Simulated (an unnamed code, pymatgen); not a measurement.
# Simulating diffraction from Mg2CoS4

Wanted: positions, intensities and indices of the lines of Mg2CoS4. A made-up structure: cell and coordinates come from a PBE relaxation of a made-up starting structure.

Library: pymatgen 2026.9.24; kinematic powder X-ray diffraction, neutral independent atoms without anomalous dispersion, Lorentz-polarisation factor of an unpolarised beam without monochromator. For the neutron runs: kinematic powder neutron diffraction, constant wavelength, bound coherent scattering lengths of natural elements, Lorentz factor 1/(sin² θ cos θ), nuclear scattering alone.

## Run 1: Ag Kα (mean) X-rays, λ = 0.560885 Å

File run.py:

```python
from pymatgen.analysis.diffraction.xrd import XRDCalculator
from pymatgen.core import Lattice, Structure

s = Structure.from_spacegroup(
    "C2/m", Lattice.from_parameters(11.58665, 3.62814, 6.39629, 90, 117.46516, 90),
    ["Co", "S", "S", "Mg"],
    [[0, 0, 0],
     [0.6302, 0, 0.99923],
     [0.90468, 0, 0.60329],
     [0.70495, 0, 0.68313]], tol=1e-3)
print(s.composition.formula, "|", len(s), "sites | density %.3f g/cm^3" % s.density)
calc = XRDCalculator(wavelength="AgKa")
pat = calc.get_pattern(s, two_theta_range=(2, 17))
print("2theta      d       I   hkl x multiplicity")
for tt, d, i, hkls in zip(pat.x, pat.d_hkls, pat.y, pat.hkls):
    if i >= 2:
        print("%7.3f %7.4f %7.2f  " % (tt, d, i) + " ".join("(" + " ".join(map(str, h["hkl"])) + ")x%d" % h["multiplicity"] for h in hkls))
```

```console
$ python run.py
```

```text
Mg4 Co2 S8 | 14 sites | density 3.282 g/cm^3
2theta      d       I   hkl x multiplicity
  5.665  5.6754   61.04  (0 0 1)x2
  6.207  5.1797   77.56  (2 0 -1)x2
  6.255  5.1404   24.42  (2 0 0)x2
  9.403  3.4213   40.21  (1 1 0)x4
 10.114  3.1815   13.99  (2 0 -2)x2
 10.202  3.1542    9.28  (2 0 1)x2
 10.210  3.1518   20.64  (1 1 -1)x4
 11.112  2.8965   36.83  (4 0 -1)x2
 11.343  2.8377   47.86  (0 0 2)x2
 11.709  2.7494   55.16  (1 1 1)x4
 12.249  2.6285   84.84  (3 1 -1)x4
 12.433  2.5898   34.83  (4 0 -2)x2
 12.528  2.5702    2.52  (4 0 0)x2
 12.927  2.4913  100.00  (3 1 0)x4
 13.590  2.3702    4.16  (1 1 -2)x4
 14.060  2.2914    9.58  (3 1 -2)x4
 15.200  2.1204   13.24  (2 0 -3)x2
 15.298  2.1069   28.64  (2 0 2)x2
 15.780  2.0430   30.89  (3 1 1)x4
 15.834  2.0360   39.06  (1 1 2)x4
 15.980  2.0176    2.57  (4 0 1)x2
 16.585  1.9444   88.59  (5 1 -1)x4
 16.916  1.9066   18.06  (6 0 -2)x2
 16.969  1.9007    3.60  (6 0 -1)x2
```

It took 1.3 s on 4 threads of Arm Neoverse V2, on a shared host, peak memory 0.16 GiB.

24 lines are printed; the strongest is 310 at 12.93° (d = 2.491 Å).

## Run 2

Contents of sample.cif:

```cif
data_sample
_cell_length_a 11.58665
_cell_length_b 3.62814
_cell_length_c 6.39629
_cell_angle_alpha 90.0000
_cell_angle_beta 117.4652
_cell_angle_gamma 90.0000
_space_group_name_H-M_alt 'C2/m'
_space_group_IT_number 12
loop_
_space_group_symop_operation_xyz
  'x,y,z'
  '-x,-y,-z'
  '-x,y,-z'
  'x,-y,z'
  'x+1/2,y+1/2,z'
  '-x+1/2,-y+1/2,-z'
  '-x+1/2,y+1/2,-z'
  'x+1/2,-y+1/2,z'
loop_
_atom_site_label
_atom_site_type_symbol
_atom_site_fract_x
_atom_site_fract_y
_atom_site_fract_z
_atom_site_occupancy
  Co1 Co 0.000000 0.000000 0.000000 1
  S1 S 0.63020 0.000000 0.99923 1
  S2 S 0.90468 0.000000 0.60329 1
  Mg1 Mg 0.70495 0.000000 0.68313 1
```

run.py:

```python
from pymatgen.analysis.diffraction.xrd import XRDCalculator
from pymatgen.core import Structure

s = Structure.from_file("sample.cif")
print(s.composition.formula, "|", len(s), "sites | density %.3f g/cm^3" % s.density)
calc = XRDCalculator(wavelength="MoKa", debye_waller_factors={"Co": 40.0, "S": 40.0, "Mg": 40.0})
pat = calc.get_pattern(s, two_theta_range=(2, 25))
print("2theta      d       I   hkl x multiplicity")
for tt, d, i, hkls in zip(pat.x, pat.d_hkls, pat.y, pat.hkls):
    if i >= 2:
        print("%7.3f %7.4f %7.2f  " % (tt, d, i) + " ".join("(" + " ".join(map(str, h["hkl"])) + ")x%d" % h["multiplicity"] for h in hkls))
```

```console
$ python run.py
```

```text
Mg4 Co2 S8 | 14 sites | density 3.282 g/cm^3
2theta      d       I   hkl x multiplicity
  7.180  5.6754   89.17  (0 0 1)x2
  7.868  5.1797  100.00  (2 0 -1)x2
  7.928  5.1404   31.13  (2 0 0)x2
 11.924  3.4213   19.72  (1 1 0)x4
 12.826  3.1815    5.25  (2 0 -2)x2
 12.938  3.1542    3.36  (2 0 1)x2
 12.948  3.1518    7.45  (1 1 -1)x4
 14.094  2.8965    9.17  (4 0 -1)x2
 14.388  2.8377   10.78  (0 0 2)x2
 14.852  2.7494   10.56  (1 1 1)x4
 15.540  2.6285   12.65  (3 1 -1)x4
 15.774  2.5898    4.76  (4 0 -2)x2
 16.402  2.4913   10.74  (3 1 0)x4
```

It took 1.3 s on 4 threads of Arm Neoverse V2 (shared host), peak memory 0.16 GiB.

What went wrong?

The fault: Debye-Waller factor far too large. B = 40 Å² means r.m.s. displacements of 0.71 Å, past melting; high-angle lines vanish. This output isn't the pattern of the compound under the conditions meant.

## Run 3: neutrons of λ = 1.225 Å

run.py:

```python
from pymatgen.analysis.diffraction.neutron import NDCalculator
from pymatgen.core import Lattice, Structure

s = Structure.from_spacegroup(
    "C2/m", Lattice.from_parameters(11.58665, 3.62814, 6.39629, 90, 117.46516, 90),
    ["Co", "S", "S", "Mg"],
    [[0, 0, 0],
     [0.6302, 0, 0.99923],
     [0.90468, 0, 0.60329],
     [0.70495, 0, 0.68313]], tol=1e-3)
print(s.composition.formula, "|", len(s), "sites | density %.3f g/cm^3" % s.density)
calc = NDCalculator(wavelength=1.225, debye_waller_factors={"Co": 1.06, "S": 1.0, "Mg": 1.63})
pat = calc.get_pattern(s, two_theta_range=(10, 45))
print("2theta      d       I   hkl x multiplicity")
for tt, d, i, hkls in zip(pat.x, pat.d_hkls, pat.y, pat.hkls):
    if i >= 2:
        print("%7.3f %7.4f %7.2f  " % (tt, d, i) + " ".join("(" + " ".join(map(str, h["hkl"])) + ")x%d" % h["multiplicity"] for h in hkls))
```

```console
$ python run.py
```

```text
Mg4 Co2 S8 | 14 sites | density 3.282 g/cm^3
2theta      d       I   hkl x multiplicity
 13.582  5.1797    3.47  (2 0 -1)x2
 13.687  5.1404   18.28  (2 0 0)x2
 22.200  3.1815   17.49  (2 0 -2)x2
 22.394  3.1542   10.81  (2 0 1)x2
 22.412  3.1518   30.73  (1 1 -1)x4
 24.416  2.8965   21.48  (4 0 -1)x2
 25.744  2.7494  100.00  (1 1 1)x4
 27.360  2.5898   62.75  (4 0 -2)x2
 28.465  2.4913   64.46  (3 1 0)x4
 29.952  2.3702   24.31  (1 1 -2)x4
 33.801  2.1069   11.30  (2 0 2)x2
 34.892  2.0430   13.47  (3 1 1)x4
 35.015  2.0360   34.66  (1 1 2)x4
 35.346  2.0176   17.77  (4 0 1)x2
 36.722  1.9444   56.25  (5 1 -1)x4
 37.477  1.9066   13.03  (6 0 -2)x2
 37.724  1.8946   16.15  (5 1 -2)x4
 37.782  1.8918   39.76  (0 0 3)x2
 39.085  1.8311   81.39  (3 1 -3)x4
 39.466  1.8141   52.45  (0 2 0)x2
 40.046  1.7889   17.31  (5 1 0)x4
 41.961  1.7107    3.10  (2 2 0)x4
 42.794  1.6789    4.79  (5 1 -3)x4
```

Run time: 1.3 s on 4 threads of Arm Neoverse V2, on a shared host, peak memory 0.16 GiB.

23 lines are printed; the strongest is 111 at 25.74° (d = 2.749 Å).

**Reading.** The cell of run 1 is monoclinic, C2/m. All indices obey h+k=2n, so the lattice is C-centred (C). The space group sets no further condition on zones or rows. Absences alone leave C2, Cm and C2/m; intensities must choose among them.

[Logs are printed without paths, hosts, clocks, repeated set-up lines and the standing remarks that a program may print on its own settings, such as how far it seeks lower states.]

[A formula made up here can match a known compound.]
